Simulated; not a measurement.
# Racah parameters and the test of a spherical Ir d shell in cubic CsIrCl₃

A DFT+U or multiplet calculation usually describes a d shell by three numbers, as if the ion were a free atom. Constrained RPA gives the screened interaction orbital by orbital, so the assumption can be tested: three elements fix the three numbers, and the others are then predictions. The working below is a first attempt and contains an error, in the Hund coupling meant for DFT+U, which is found and corrected further on.

The crystal is a model cell of CsIrCl₃ in the ideal cubic perovskite structure, relaxed without spin polarisation; it need not be a known phase.

## From the interaction to three integrals

For real orbitals a and b, the direct and exchange elements of an interaction W are

U(a,b) = ∬ φ_a²(1) W φ_b²(2)

J(a,b) = ∬ φ_a(1)φ_b(1) W φ_a(2)φ_b(2)

Two approximations make the shell spherical. All five orbitals share one radial function, φ_a = R(r) y_a/√(4π), and W depends only on the distance between the electrons. Then

W = Σ_k w_k(r₁,r₂) P_k(cos ω₁₂)

F^k = ∬ R²(r₁) R²(r₂) w_k r₁² r₂² dr₁ dr₂

For the bare interaction w_k = e² r_<^k/r_>^(k+1). With ⟨…⟩ the average over the unit sphere and ⟨y_a²⟩ = 1, the angular functions are √15 xy (likewise xz, yz), (√15/2)(x²−y²) and (√5/2)(2z²−x²−y²).

The product f = y_a y_b is a polynomial of degree four, so only its parts f₀, f₂ and f₄ exist. The addition theorem gives each a weight ⟨f_k²⟩/(2k+1). For different orbitals f₀ = 0, hence

J(a,b) = F²⟨f₂²⟩/5 + F⁴⟨f₄²⟩/9

Writing f = f₄ + r²f₂ gives ∇²f = 14f₂, which yields f₂. The averages needed are ⟨x²y²⟩ = 1/15 and, in units of 1/945, 15 for x⁶y², 9 for x⁴y⁴ and 3 for x⁴y²z². Every pair has ⟨f²⟩ = 5/7, and ⟨f₄²⟩ is what remains after subtracting ⟨f₂²⟩.

| Pair | f | ⟨f²⟩ | f₂ | ⟨f₂²⟩ | J |
|---|---|---|---|---|---|
| x²−y², xy | (15/2)(x²−y²)xy | (225/4)(12/945) | 0 | 0 | 35F⁴/441 |
| z², xz | (5√3/2)(2z²−x²−y²)xz | (75/4)(36/945) | (5√3/7)xz | 5/49 | F²/49 + 30F⁴/441 |
| xy, xz | 15x²yz | 225(3/945) | (15/7)yz | 15/49 | 3F²/49 + 20F⁴/441 |
| x²−y², xz | (15/2)(x²−y²)xz | (225/4)(12/945) | (15/7)xz | 15/49 | 3F²/49 + 20F⁴/441 |
| z², xy | (5√3/2)(2z²−x²−y²)xy | (75/4)(36/945) | −(10√3/7)xy | 20/49 | 4F²/49 + 15F⁴/441 |

A turn by 45° about z carries xy into x²−y², so J(z²,x²−y²) = J(z²,xy). With Racah's combinations

A = F⁰ − F⁴/9, B = F²/49 − 5F⁴/441, C = 35F⁴/441

the five rows read C, B + C, 3B + C, 3B + C and 4B + C.

For the direct element within xy, f = 15x²y², with f₀ = 1 and ⟨f²⟩ = 225(9/945) = 15/7. Now ∇²f = 14f₂ + 20r²f₀, so f₂ = (5/7)(r²−3z²) and ⟨f₂²⟩ = 20/49. This leaves ⟨f₄²⟩ = 36/49, and

U(xy,xy) = F⁰ + 4F²/49 + 36F⁴/441 = A + 4B + 3C

The same value holds for every normalised real d function. Such a function is a quadratic form with a traceless symmetric matrix, and its self-interaction is a rotation-invariant quartic in that matrix. With the trace zero, the only such quartic is the square of the sum of squared eigenvalues, which normalisation fixes.

Apply this to (a ± b)/√2 and average over the two signs:

U(a,a) = ½U(a,a) + ½U(a,b) + J(a,b)

U(a,b) = U(a,a) − 2J(a,b)

## The numbers

| quantity | symbol | value | unit | origin |
| --- | --- | --- | --- | --- |
| exchange element between x²−y² and xy | J(x^2-y^2,xy) | 0.192 | eV | computed [1] |
| exchange element between z² and xy | J(z^2,xy) | 0.290 | eV | computed [1] |
| direct element within one t₂g orbital | U(xy,xy) | 3.298 | eV | computed [1] |
| bare direct element within a t₂g orbital, a measure of its compactness | V(xy,xy) | 11.36 | eV | computed [1] |
| the same within an e_g orbital | V(z^2,z^2) | 10.31 | eV | computed [1] |

[1] Computed: unnamed code, constrained RPA on PBE, plane waves, PAW.

The two exchange elements and the t₂g direct element give

C = J(x²−y²,xy) = 0.192 eV

B = [J(z²,xy) − J(x²−y²,xy)]/4 = (0.290 − 0.192)/4 = 0.0245 eV

A = U(xy,xy) − 4B − 3C = 3.298 − 4 × 0.0245 − 3 × 0.192 = 2.624 eV

Inverting Racah's combinations gives the Slater integrals:

F⁴ = 441C/35 = 441 × 0.192/35 = 2.42 eV

F² = 49B + 7C = 49 × 0.0245 + 7 × 0.192 = 2.54 eV

F⁰ = A + F⁴/9 = 2.624 + 2.42/9 = 2.89 eV

F⁴/F² = 2.42/2.54 = 0.953

The predictions for elements not used in the fit are

J(xy,xz) = 3B + C = 3 × 0.0245 + 0.192 = 0.266 eV

J(z²,x²−y²) = 4B + C = 4 × 0.0245 + 0.192 = 0.290 eV

U(xy,xz) = U(xy,xy) − 2J(xy,xz) = 3.298 − 2 × 0.266 = 2.766 eV

U(z²,z²) = A + 4B + 3C = 2.624 + 4 × 0.0245 + 3 × 0.192 = 3.298 eV

The second and fourth return input values, because a sphere makes those elements equal to J(z²,xy) and U(xy,xy).

A DFT+U input also wants one Hund coupling. The familiar one for an octahedral ion is Kanamori's, the exchange between two t₂g orbitals:

J_S = 3B + C = 3 × 0.0245 + 0.192 = 0.266 eV

## A check that fails

A DFT+U program that takes a single J rebuilds the Slater integrals from it through F² + F⁴ = 14J. The value just found returns about 3.7 eV, whereas the integrals above add up to about 5.0 eV. Multiplet splittings built from this input would be too small by about a quarter.

The integrals follow directly from B and C, so the fault lies in the choice of J. The program's J is defined by an average over the whole shell: two electrons of parallel spin in different orbitals repel each other on average by F⁰ − J_S. Let J̄ be the mean exchange over the ten pairs. The five orbital densities add up to a sphere, so the mean of all 25 direct elements is F⁰:

F⁰ = U(m,m) − (20/25) × 2J̄ = U(m,m) − (8/5)J̄

The parallel-spin mean is U(m,m) − 3J̄ = F⁰ − (7/5)J̄, so J_S = (7/5)J̄. The ten pairs comprise one C, two B + C, five 3B + C and two 4B + C, which gives J̄ = (5/2)B + C and

J_S = (7/2)B + (7/5)C = (F² + F⁴)/14

Kanamori's 3B + C is a different average, proper to a model of the t₂g shell alone. The correct value is

J_S = (2.54 + 2.42)/14 = 0.354 eV

## How spherical the shell is

| quantity | by hand | reference | unit | hand value less reference |
| --- | --- | --- | --- | --- |
| exchange between t₂g orbitals | 0.266 | 0.292 (a) | eV | −0.026 (−8.9 %) |
| exchange between e_g orbitals | 0.290 | 0.314 (a) | eV | −0.024 (−7.6 %) |
| direct element between t₂g orbitals | 2.766 | 2.656 (a) | eV | +0.11 (+4.1 %) |
| direct element within an e_g orbital | 3.298 | 2.944 (a) | eV | +0.354 (+12.0 %) |

(a) Full calculation, as in [1].

The references are elements of the same constrained-RPA calculation, so the comparison tests the spherical form and not the accuracy of the interaction itself. The relations hold only roughly. Of the four rows, the direct element within an e_g orbital fails worst, by more than any exchange element in the shell. The direct element between the two e_g orbitals, which has no row, fails by more still. The sphere predicts 3.298 − 2 × 0.290 = 2.718 eV for it. In a cubic crystal every normalised real mixture of the two e_g orbitals has the same self-interaction, so U(a,b) = U(a,a) − 2J(a,b) is exact for this pair, and the reference elements give 2.944 − 2 × 0.314 = 2.316 eV. The miss is 2.718 − 2.316 = 0.402 eV, or 0.402/2.316 = 17 %. Both failures matter for this compound: formal Ir²⁺ has seven d electrons, and in the low-spin filling the seventh is in e_g.

Most of the miss within an e_g orbital can be put down to orbital shape. The element between the two e_g orbitals inherits that miss of 0.354 eV in full, and the error in their exchange adds 2 × 0.024 = 0.048 eV. The e_g orbitals point at the chlorine atoms, mix more strongly with them and are more spread. The bare elements, which contain no screening, already stand in the ratio 10.31/11.36 = 0.908, where a sphere requires one. The screened ratio is 2.944/3.298 = 0.893, so screening changes the relative difference little.

The t₂g direct element shows a failure that does not involve e_g orbitals. The error in J(xy,xz) enters it twice and explains about 0.05 eV of the 0.11 eV. The remaining 0.06 eV or so is a breakdown of U(a,b) = U(a,a) − 2J(a,b) within the t₂g set.

The exchange elements need another cause besides size. Both inputs are mixed e_g–t₂g elements. Compact t₂g orbitals should exceed a prediction made from them, as they do, but the more spread e_g pair should fall below it, and it lies above. Two causes remain possible. In a d-only model the orbitals carry tails on the chlorine atoms, different for the two sets, and the screened interaction in a crystal depends on more than the distance between the electrons. The elements used here do not separate them.

The Slater integrals inherit these faults. For a bare interaction F⁴/F² approaches one only if all the charge sits at a single radius, and free d ions have roughly 0.6 to 0.7. The value of 0.953 therefore does not describe an atomic radial function. Since F² changes by about 12 times any change in J(z²,xy), a departure of 0.025 eV, the size seen in the exchange elements, moves F² by 0.3 eV and the ratio by about 0.1. That is too little to restore the atomic value. The bare and screened elements of the full calculation show that screening weakens the quadrupole part much more than the k = 4 part, which raises the ratio.

J_S can thus serve as a shell-averaged input for this choice of orbitals and energy window. F⁰ is less suitable: it is tied to a t₂g element and lies about 0.2 eV above the mean of the direct elements in the full calculation. Where the e_g electron decides the result, the separate orbital elements are the safer input.

Wall times in the study that this comes from, which may hold more runs than are used here (PBE, CsIrCl3, 5 atoms, cutoff 420 eV), all on 4 threads of Arm Neoverse V1, shared host:

| run | k-mesh | screening k-mesh | wall time |
| --- | --- | --- | --- |
| cell relaxation | 4×4×4 | – | 4.9 s |
| SCF and constrained RPA | 6×6×6 | 4×4×4 | 2.3 min |
